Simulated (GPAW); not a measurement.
# Si/Au(100): work function by functional and basis

Wanted: work functions and dipole of Si/Au(100), with the cost of each level.

Method: GPAW, PAW setups; slab in vacuum, relaxation, in the first sound run; inputs show where later runs differ, in GPAW 26.7.0.

Most raw output is cut from this account.

## (1) Starting point

The cell holds 5 atoms: 4 Au and 1 Si. Its edges and angles: a = 2.885 Å, b = 2.885 Å, c = 23.721 Å, α = 90.0°, β = 90.0°, γ = 90.0°. Vacuum lies along c.

## (2) Relaxing the atoms

Forces are removed first; all later runs use this geometry. The lowest 2 atoms are held at bulk positions and keep their forces.

Input file run.py:

```python
import json
import numpy as np
from ase import Atoms
from ase.constraints import FixAtoms
from ase.optimize import BFGS
from gpaw import GPAW, PW

slab = Atoms(
    ['Au', 'Au', 'Au', 'Au', 'Si'],
    positions=[
        [1.44250, 1.44250, 8.00000],
        [0.00000, 0.00000, 10.04000],
        [1.44250, 1.44250, 12.08000],
        [0.00000, 0.00000, 14.12000],
        [1.44250, 1.44250, 15.72145]],
    cell=[[2.885, 0.0, 0.0], [0.0, 2.885, 0.0], [0.0, 0.0, 23.72145]],
    pbc=[True, True, False])

slab.calc = GPAW(mode=PW(400), xc='PBE', kpts={'size': (11, 11, 1), 'gamma': True},
                 occupations={'name': 'fermi-dirac', 'width': 0.1}, nbands='200%',
                 convergence={'density': 1e-05}, maxiter=200,
                 poissonsolver={'dipolelayer': 'xy'},
                 symmetry={'tolerance': 1e-3, 'extra_ids': [1, 1, 0, 0, 0]}, txt='slab.txt')
result = {}
slab.set_constraint(FixAtoms([0, 1]))
path = []
opt = BFGS(slab, maxstep=0.2)
opt.attach(lambda: path.append((slab.get_potential_energy(), slab.positions.tolist(), slab.get_forces().tolist())))
result['relaxed'] = bool(opt.run(fmax=0.03, steps=40))
result['path'] = path
energy = slab.get_potential_energy()
fermi = slab.calc.get_fermi_level()
v = slab.calc.get_electrostatic_potential().mean((0, 1)) - fermi
n = slab.calc.get_pseudo_density().mean((0, 1))
L = slab.cell[2, 2]
z = np.arange(len(v)) * L / len(v)
low, high = slab.positions[:, 2].min(), slab.positions[:, 2].max()
below, above = np.interp([low - 5.8, high + 5.8], z, v)
slopes = [np.interp(x, z, np.gradient(v, z)) for x in (low - 5.8, high + 5.8)]
eps = np.array([[slab.calc.get_eigenvalues(k, s) for k in range(len(slab.calc.get_ibz_k_points()))]
                for s in range(slab.calc.get_number_of_spins())]) - fermi
top, bottom = eps[eps < 0].max(), eps[eps > 0].min()
dipole = slab.get_dipole_moment()[2]
print(f'energy {energy:.4f} eV, Fermi level {fermi:.4f} eV, dipole {dipole:.5f} e A')
print(f'potential 5.8 A off the faces, from the Fermi level: lower {below:.4f} eV, upper {above:.4f} eV')
print(f'slope of the potential there: lower {slopes[0]:.5f}, upper {slopes[1]:.5f} eV/A')
print(f'nearest levels on the mesh: {top:.4f} and {bottom:.4f} eV')
print('magnetic moment', round(slab.get_magnetic_moment(), 3))
result.update(energy=energy, fermi=fermi, dipole=dipole, below=below, above=above, slopes=slopes, edges=[top, bottom],
              z=z.tolist(), v=v.tolist(), n=n.tolist(), positions=slab.positions.tolist(),
              forces=slab.get_forces(apply_constraint=False).tolist(), moments=slab.get_magnetic_moments().tolist())
json.dump(result, open('result.json', 'w'))
```

Started as:

```sh
> OMP_NUM_THREADS=1 OPENBLAS_NUM_THREADS=1 python run.py
```

It took 20 min on 1 thread of Arm Neoverse V1, shared host; peak memory 0.24 GiB.

Relaxation path:

| step | energy less that of the first step (eV) | largest force (eV/Å) |
| --- | --- | --- |
| 1 | 0.0000 | 1.3227 |
| 2 | -0.0267 | 1.1819 |
| 3 | -0.1348 | 0.4416 |
| 4 | -0.1459 | 0.5169 |
| 5 | -0.1586 | 0.5485 |
| 6 | -0.1792 | 0.5218 |
| 7 | -0.2136 | 0.5653 |
| 8 | -0.2511 | 0.4932 |
| 9 | -0.2763 | 0.3307 |
| 10 | -0.2840 | 0.1983 |
| 11 | -0.2851 | 0.1446 |
| 12 | -0.2859 | 0.0985 |
| 13 | -0.2866 | 0.0494 |
| 14 | -0.2871 | 0.0206 |

The atoms that moved most (Å):

| atom | dx | dy | dz | length |
| --- | --- | --- | --- | --- |
| Si5 | 0.000 | 0.000 | 0.580 | 0.580 |
| Au4 | 0.000 | 0.000 | 0.330 | 0.330 |
| Au3 | 0.000 | 0.000 | 0.132 | 0.132 |

Final coordinates:

```
Au Si
1.0
     2.88500    0.00000    0.00000
     0.00000    2.88500    0.00000
     0.00000    0.00000   23.72145
Au Si
4 1
Direct
  0.50000 0.50000 0.33725
  0.00000 0.00000 0.42325
  0.50000 0.50000 0.51482
  0.00000 0.00000 0.60915
  0.50000 0.50000 0.68719
```

This step gave:

```yaml
dipole_along_the_normal: 0.01126 e·Å
levels_nearest_the_fermi_level_on_the_mesh: -0.06539, 0.01153 eV from the Fermi level
upper_work_function: 4.932 eV
lower_work_function: 5.183 eV
```

The electrostatic potential energy of an electron (without an applied field's), less the Fermi level, planar mean oscillates, so the rows of the table below give means over windows of 2.12 Å about each position, cut where the curve ends. Its maxima inside the range that stand out by 2 % of the span (Å: eV): 9.0: -1.29, 11.1: -0.254, 13.3: 0.0163, 15.5: -3.56. Its minima: 8.0: -19.3, 10.1: -19.7, 12.2: -19.6, 14.4: -20.2, 16.3: -15.4.

The electrostatic potential energy of an electron (without an applied field's), less the Fermi level, planar mean by z; means over each step:

z (Å), electrostatic potential energy of an electron (without an applied field's), less the Fermi level, planar mean (eV) and a bar from the least value:
```
     1.06        5.2 ##############################
     3.18        5.2 ##############################
     5.30        5.1 ##############################
     7.42       -6.6 ######
     9.54       -9.7 
    11.66       -8.9 #
    13.78       -8.8 ##
    15.90       -8.7 ##
    18.02        3.5 ###########################
    20.14        4.9 #############################
    22.26        4.9 #############################
```

The pseudo valence density, planar mean oscillates, so the rows of the table below give means over windows of 2.12 Å about each position, cut where the curve ends. Its maxima inside the range that stand out by 2 % of the span (Å: e/Å³): 8.0: 1.10, 10.0: 1.09, 12.3: 1.09, 14.4: 1.11, 16.7: 0.232. Its minima: 9.1: 0.341, 11.2: 0.288, 13.3: 0.255, 16.3: 0.207.

Table of pseudo valence density, planar mean by z; means over each step:

| z (Å) | pseudo valence density, planar mean (e/Å³) |
| --- | --- |
| 3.18 | 1.2e-5 |
| 5.30 | 0.00432 |
| 7.42 | 0.510 |
| 9.54 | 0.642 |
| 11.66 | 0.610 |
| 13.78 | 0.592 |
| 15.90 | 0.314 |
| 18.02 | 0.0481 |
| 20.14 | 1.9e-4 |
| 22.26 | 0 |

The relaxation lowered the energy of the cell by 0.287 eV (energies extrapolated to zero smearing; the optimiser's log prints free energies). The largest force left on a free atom is 0.021 eV/Å.

## (3) The slab's potential

The work function is the vacuum plateau of the electrostatic potential less the Fermi level; a dipole layer lets the two faces have plateaus of their own.

This step: GPAW, PAW setups; slab in vacuum (GPAW 26.7.0).

run.py: that of step 2 with these lines changed.

```diff
@@ -3,4 +3,2 @@
 from ase import Atoms
-from ase.constraints import FixAtoms
-from ase.optimize import BFGS
 from gpaw import GPAW, PW
@@ -12,5 +10,5 @@
         [0.00000, 0.00000, 10.04000],
-        [1.44250, 1.44250, 12.08000],
-        [0.00000, 0.00000, 14.12000],
-        [1.44250, 1.44250, 15.72145]],
+        [1.44250, 1.44250, 12.21224],
+        [-0.00000, 0.00000, 14.45003],
+        [1.44250, 1.44250, 16.30109]],
     cell=[[2.885, 0.0, 0.0], [0.0, 2.885, 0.0], [0.0, 0.0, 23.72145]],
@@ -22,10 +20,4 @@
                  poissonsolver={'dipolelayer': 'xy'},
-                 symmetry={'tolerance': 1e-3, 'extra_ids': [1, 1, 0, 0, 0]}, txt='slab.txt')
+                 symmetry={'tolerance': 1e-3}, txt='slab.txt')
 result = {}
-slab.set_constraint(FixAtoms([0, 1]))
-path = []
-opt = BFGS(slab, maxstep=0.2)
-opt.attach(lambda: path.append((slab.get_potential_energy(), slab.positions.tolist(), slab.get_forces().tolist())))
-result['relaxed'] = bool(opt.run(fmax=0.03, steps=40))
-result['path'] = path
 energy = slab.get_potential_energy()
```

Wall time 96 s (1 thread); peak memory 0.24 GiB.

This step gave:

```
dipole along the normal                    : 0.01123 e·Å
levels nearest the Fermi level on the mesh : -0.06542, 0.01163 eV from the Fermi level
upper work function                        : 4.933 eV
```

The electrostatic potential energy of an electron (without an applied field's), less the Fermi level, planar mean oscillates, so the rows of the table below give means over windows of 2.12 Å about each position, cut where the curve ends. Its maxima inside the range that stand out by 2 % of the span (Å: eV): 9.0: -1.29, 11.1: -0.254, 13.3: 0.0161, 15.5: -3.56. Its minima: 8.0: -19.3, 10.1: -19.7, 12.2: -19.6, 14.4: -20.2, 16.3: -15.4.

Electrostatic potential energy of an electron (without an applied field's), less the Fermi level, planar mean against z; means over each step:

z (Å), electrostatic potential energy of an electron (without an applied field's), less the Fermi level, planar mean (eV) and a bar from the least value:
```
     1.06        5.2 ##############################
     3.18        5.2 ##############################
     5.30        5.1 ##############################
     7.42       -6.6 ######
     9.54       -9.7 
    11.66       -8.9 #
    13.78       -8.8 ##
    15.90       -8.7 ##
    18.02        3.5 ###########################
    20.14        4.9 #############################
    22.26        4.9 #############################
```

Pseudo valence density, planar mean against z:

z (Å), pseudo valence density, planar mean (e/Å³) and a bar from the least value:
```
     0.00       0.00 
     0.64       0.00 
     1.27       0.00 
     1.91       0.00 
     2.54       0.00 
     3.18       0.00 
     3.81       0.00 
     4.45       0.00 
     5.08       0.00 
     5.72       0.00 
     6.35       0.02 #
     6.99       0.17 #####
     7.62       0.71 ####################
     8.26       0.89 #########################
     8.90       0.35 ##########
     9.53       0.57 ################
    10.17       1.06 ##############################
    10.80       0.37 ##########
    11.44       0.36 ##########
    12.07       1.04 ##############################
    12.71       0.57 ################
    13.34       0.25 #######
    13.98       0.59 #################
    14.61       1.02 #############################
    15.25       0.40 ###########
    15.88       0.27 ########
    16.52       0.22 ######
    17.16       0.15 ####
    17.79       0.04 #
    18.43       0.01 
    19.06       0.00 
    19.70       0.00 
    20.33       0.00 
    20.97       0.00 
    21.60       0.00 
    22.24       0.00 
    22.87       0.00 
    23.51       0.00
```

Force by atom:

| atom | x (eV/Å) | y (eV/Å) | z (eV/Å) | size |
| --- | --- | --- | --- | --- |
| Au1 | 0.000 | 0.000 | -0.445 | 0.445 |
| Au2 | 0.000 | 0.000 | 0.428 | 0.428 |
| Au3 | 0.000 | 0.000 | 0.003 | 0.003 |
| Au4 | 0.000 | 0.000 | -0.007 | 0.007 |
| Si5 | 0.000 | 0.000 | 0.021 | 0.021 |

The potential is flat to 1.3e-5 eV/Å where it is read, so the vacuum is wide enough.

## (4) Self-consistent run: xc = "RPBE"

The same geometry under RPBE, to see how far the functional moves the levels against the vacuum.

run.py: that of step 3 with these lines changed.

```diff
@@ -16,3 +16,3 @@
 
-slab.calc = GPAW(mode=PW(400), xc='PBE', kpts={'size': (11, 11, 1), 'gamma': True},
+slab.calc = GPAW(mode=PW(400), xc='RPBE', kpts={'size': (11, 11, 1), 'gamma': True},
                  occupations={'name': 'fermi-dirac', 'width': 0.1}, nbands='200%',
```

Wall time 96 s (1 thread); peak memory 0.24 GiB.

This step gave:

```
dipole along the normal                    : 0.005639 e·Å
levels nearest the Fermi level on the mesh : -0.001498, 0.05498 eV from the Fermi level
upper work function                        : 4.870 eV
lower work function                        : 4.999 eV
```

The electrostatic potential energy of an electron (without an applied field's), less the Fermi level, planar mean oscillates, so the rows of the table below give means over windows of 2.12 Å about each position, cut where the curve ends. Its maxima inside the range that stand out by 2 % of the span (Å: eV): 9.0: -1.43, 11.1: -0.388, 13.3: -0.116, 15.5: -3.66. Its minima: 8.0: -19.4, 10.1: -19.8, 12.2: -19.7, 14.4: -20.3, 16.3: -15.5.

The electrostatic potential energy of an electron (without an applied field's), less the Fermi level, planar mean by z; means over each step:

| z (Å) | electrostatic potential energy of an electron (without an applied field's), less the Fermi level, planar mean (eV) |
| --- | --- |
| 1.06 | 4.99 |
| 3.18 | 5.00 |
| 5.30 | 4.90 |
| 7.42 | -6.77 |
| 9.54 | -9.77 |
| 11.66 | -9.04 |
| 13.78 | -8.95 |
| 15.90 | -8.83 |
| 18.02 | 3.43 |
| 20.14 | 4.86 |
| 22.26 | 4.87 |

The pseudo valence density, planar mean oscillates, so the rows of the table below give means over windows of 2.12 Å about each position, cut where the curve ends. Its maxima inside the range that stand out by 2 % of the span (Å: e/Å³): 8.0: 1.10, 10.0: 1.09, 12.3: 1.10, 14.4: 1.11, 16.7: 0.232. Its minima: 9.1: 0.340, 11.2: 0.287, 13.3: 0.254, 16.3: 0.207.

Table of pseudo valence density, planar mean by z; means over each step:

| z (Å) | pseudo valence density, planar mean (e/Å³) |
| --- | --- |
| 3.18 | 1.4e-5 |
| 5.30 | 0.00427 |
| 7.42 | 0.510 |
| 9.54 | 0.642 |
| 11.66 | 0.610 |
| 13.78 | 0.592 |
| 15.90 | 0.314 |
| 18.02 | 0.0483 |
| 20.14 | 2.0e-4 |
| 22.26 | 0 |

Force by atom:

| atom | x (eV/Å) | y (eV/Å) | z (eV/Å) | size |
| --- | --- | --- | --- | --- |
| Au1 | 0.000 | 0.000 | -0.649 | 0.649 |
| Au2 | 0.000 | 0.000 | 0.448 | 0.448 |
| Au3 | 0.000 | 0.000 | 0.015 | 0.015 |
| Au4 | 0.000 | 0.000 | 0.018 | 0.018 |
| Si5 | 0.000 | 0.000 | 0.168 | 0.168 |

The upper face's work function is 4.870 eV, against 4.933 eV in the first plane-wave PBE run at this geometry.

## (5) OptPBE vdW: xc = "optPBE-vdW"

The same geometry under optPBE-vdW, to see how far the functional moves the levels against the vacuum (the van der Waals functionals take revPBE setups).

run.py: that of step 4 with these lines changed.

```diff
@@ -16,3 +16,3 @@
 
-slab.calc = GPAW(mode=PW(400), xc='RPBE', kpts={'size': (11, 11, 1), 'gamma': True},
+slab.calc = GPAW(mode=PW(400), xc='optPBE-vdW', kpts={'size': (11, 11, 1), 'gamma': True},
                  occupations={'name': 'fermi-dirac', 'width': 0.1}, nbands='200%',
```

The job ended after 98 s (1 thread; peak memory 0.35 GiB).

Numbers from this step:

| Quantity | Value |
| --- | --- |
| dipole along the normal | 0.01237 e·Å |
| levels nearest the Fermi level on the mesh | -0.01389, 0.06476 eV from the Fermi level |
| upper work function | 5.067 eV |
| lower work function | 5.342 eV |

The upper face's work function is 5.067 eV, against 4.933 eV in the first plane-wave PBE run at this geometry.

## (6) Self-consistent run: xc = "LDA"

The same geometry under LDA, to see how far the functional moves the levels against the vacuum.

run.py: that of step 5 with these lines changed.

```diff
@@ -16,3 +16,3 @@
 
-slab.calc = GPAW(mode=PW(400), xc='optPBE-vdW', kpts={'size': (11, 11, 1), 'gamma': True},
+slab.calc = GPAW(mode=PW(400), xc='LDA', kpts={'size': (11, 11, 1), 'gamma': True},
                  occupations={'name': 'fermi-dirac', 'width': 0.1}, nbands='200%',
```

It took 1.7 min on 1 thread; peak memory 0.24 GiB.

This step gave:

| Property | Result |
| --- | --- |
| dipole along the normal | 0.02336 e·Å |
| levels nearest the Fermi level on the mesh | -0.07027, 0.03574 eV from the Fermi level |
| upper work function | 5.090 eV |
| lower work function | 5.604 eV |

Electrostatic potential energy of an electron (without an applied field's), less the Fermi level, planar mean against z:

| z (Å) | electrostatic potential energy of an electron (without an applied field's), less the Fermi level, planar mean (eV) |
| --- | --- |
| 0.0 | 5.35 |
| 0.5 | 5.60 |
| 1.0 | 5.60 |
| 1.5 | 5.60 |
| 2.0 | 5.60 |
| 2.5 | 5.60 |
| 3.0 | 5.60 |
| 3.5 | 5.60 |
| 4.0 | 5.60 |
| 4.5 | 5.60 |
| 5.0 | 5.59 |
| 5.5 | 5.56 |
| 6.0 | 5.40 |
| 6.5 | 4.76 |
| 7.0 | 2.03 |
| 7.5 | -8.12 |
| 8.0 | -18.9 |
| 8.5 | -8.63 |
| 9.0 | -0.847 |
| 9.5 | -7.80 |
| 10.0 | -19.1 |
| 10.5 | -9.89 |
| 11.0 | -0.240 |
| 11.5 | -3.49 |
| 12.0 | -16.7 |
| 12.5 | -14.9 |
| 13.0 | -2.07 |
| 13.5 | -0.346 |
| 14.0 | -10.6 |
| 14.5 | -19.9 |
| 15.0 | -8.68 |
| 15.5 | -3.47 |
| 16.0 | -11.3 |
| 16.5 | -12.9 |
| 17.0 | -2.05 |
| 17.5 | 3.07 |
| 18.0 | 4.57 |
| 18.5 | 4.96 |
| 19.0 | 5.06 |
| 19.5 | 5.08 |
| 20.0 | 5.09 |
| 20.5 | 5.09 |
| 21.0 | 5.09 |
| 21.5 | 5.09 |
| 22.0 | 5.09 |
| 22.5 | 5.09 |
| 23.0 | 5.09 |
| 23.5 | 5.19 |

The upper face's work function is 5.090 eV, against 4.933 eV in the first plane-wave PBE run at this geometry.

## (7) Self-consistent run: xc = "vdW-DF2"

The same geometry under vdW-DF2, to see how far the functional moves the levels against the vacuum (the van der Waals functionals take revPBE setups).

run.py: that of step 6 with these lines changed.

```diff
@@ -16,3 +16,3 @@
 
-slab.calc = GPAW(mode=PW(400), xc='LDA', kpts={'size': (11, 11, 1), 'gamma': True},
+slab.calc = GPAW(mode=PW(400), xc='vdW-DF2', kpts={'size': (11, 11, 1), 'gamma': True},
                  occupations={'name': 'fermi-dirac', 'width': 0.1}, nbands='200%',
```

Elapsed: 1.9 min, on 1 thread; peak memory 0.35 GiB.

Numbers from this step:

```
dipole along the normal                    : 0.01947 e·Å
levels nearest the Fermi level on the mesh : -0.02429, 0.04100 eV from the Fermi level
upper work function                        : 5.091 eV
lower work function                        : 5.521 eV
```

The electrostatic potential energy of an electron (without an applied field's), less the Fermi level, planar mean oscillates, so the rows of the table below give means over windows of 2.12 Å about each position, cut where the curve ends. Its maxima inside the range that stand out by 2 % of the span (Å: eV): 9.0: -1.70, 11.1: -0.663, 13.3: -0.381, 15.5: -3.77. Its minima: 8.0: -19.5, 10.1: -20.0, 12.2: -19.9, 14.4: -20.5, 16.3: -15.4.

Electrostatic potential energy of an electron (without an applied field's), less the Fermi level, planar mean against z; means over each step:

z (Å), electrostatic potential energy of an electron (without an applied field's), less the Fermi level, planar mean (eV) and a bar from the least value:
```
     1.06        5.5 ##############################
     3.18        5.5 ##############################
     5.30        5.4 ##############################
     7.42       -6.7 ######
     9.54      -10.0 
    11.66       -9.3 #
    13.78       -9.2 ##
    15.90       -8.9 ##
    18.02        3.5 ##########################
    20.14        5.1 #############################
    22.26        5.1 #############################
```

The upper face's work function is 5.091 eV, against 4.933 eV in the first plane-wave PBE run at this geometry.

## (8) Self-consistent run: xc = "revPBE"

The same geometry under revPBE, to see how far the functional moves the levels against the vacuum.

run.py: that of step 7 with these lines changed.

```diff
@@ -16,3 +16,3 @@
 
-slab.calc = GPAW(mode=PW(400), xc='vdW-DF2', kpts={'size': (11, 11, 1), 'gamma': True},
+slab.calc = GPAW(mode=PW(400), xc='revPBE', kpts={'size': (11, 11, 1), 'gamma': True},
                  occupations={'name': 'fermi-dirac', 'width': 0.1}, nbands='200%',
```

Elapsed: 91 s, on 1 thread; peak memory 0.24 GiB.

This step gave:

| Quantity | Value |
| --- | --- |
| dipole along the normal | 0.006841 e·Å |
| levels nearest the Fermi level on the mesh | -0.06221, 0.001767 eV from the Fermi level |
| upper work function | 4.866 eV |
| lower work function | 5.022 eV |

The electrostatic potential energy of an electron (without an applied field's), less the Fermi level, planar mean oscillates, so the rows of the table below give means over windows of 2.12 Å about each position, cut where the curve ends. Its maxima inside the range that stand out by 2 % of the span (Å: eV): 9.0: -1.39, 11.1: -0.350, 13.3: -0.0788, 15.5: -3.64. Its minima: 8.0: -19.3, 10.1: -19.8, 12.2: -19.7, 14.4: -20.3, 16.3: -15.5.

Electrostatic potential energy of an electron (without an applied field's), less the Fermi level, planar mean against z; means over each step:

| z (Å) | electrostatic potential energy of an electron (without an applied field's), less the Fermi level, planar mean (eV) |
| --- | --- |
| 1.06 | 5.01 |
| 3.18 | 5.02 |
| 5.30 | 4.93 |
| 7.42 | -6.74 |
| 9.54 | -9.74 |
| 11.66 | -9.01 |
| 13.78 | -8.92 |
| 15.90 | -8.81 |
| 18.02 | 3.44 |
| 20.14 | 4.86 |
| 22.26 | 4.87 |

The upper face's work function is 4.866 eV, against 4.933 eV in the first plane-wave PBE run at this geometry.

(Part 1 of 2 ends here.)

[Logs are printed without paths, hosts, clocks, repeated set-up lines and the standing remarks that a program may print on its own settings, such as how far it seeks lower states.]

[Hosts, paths, dates, database ids (printed as entryN), source tags and the programs' standing remarks are cut or masked in the printed files.]
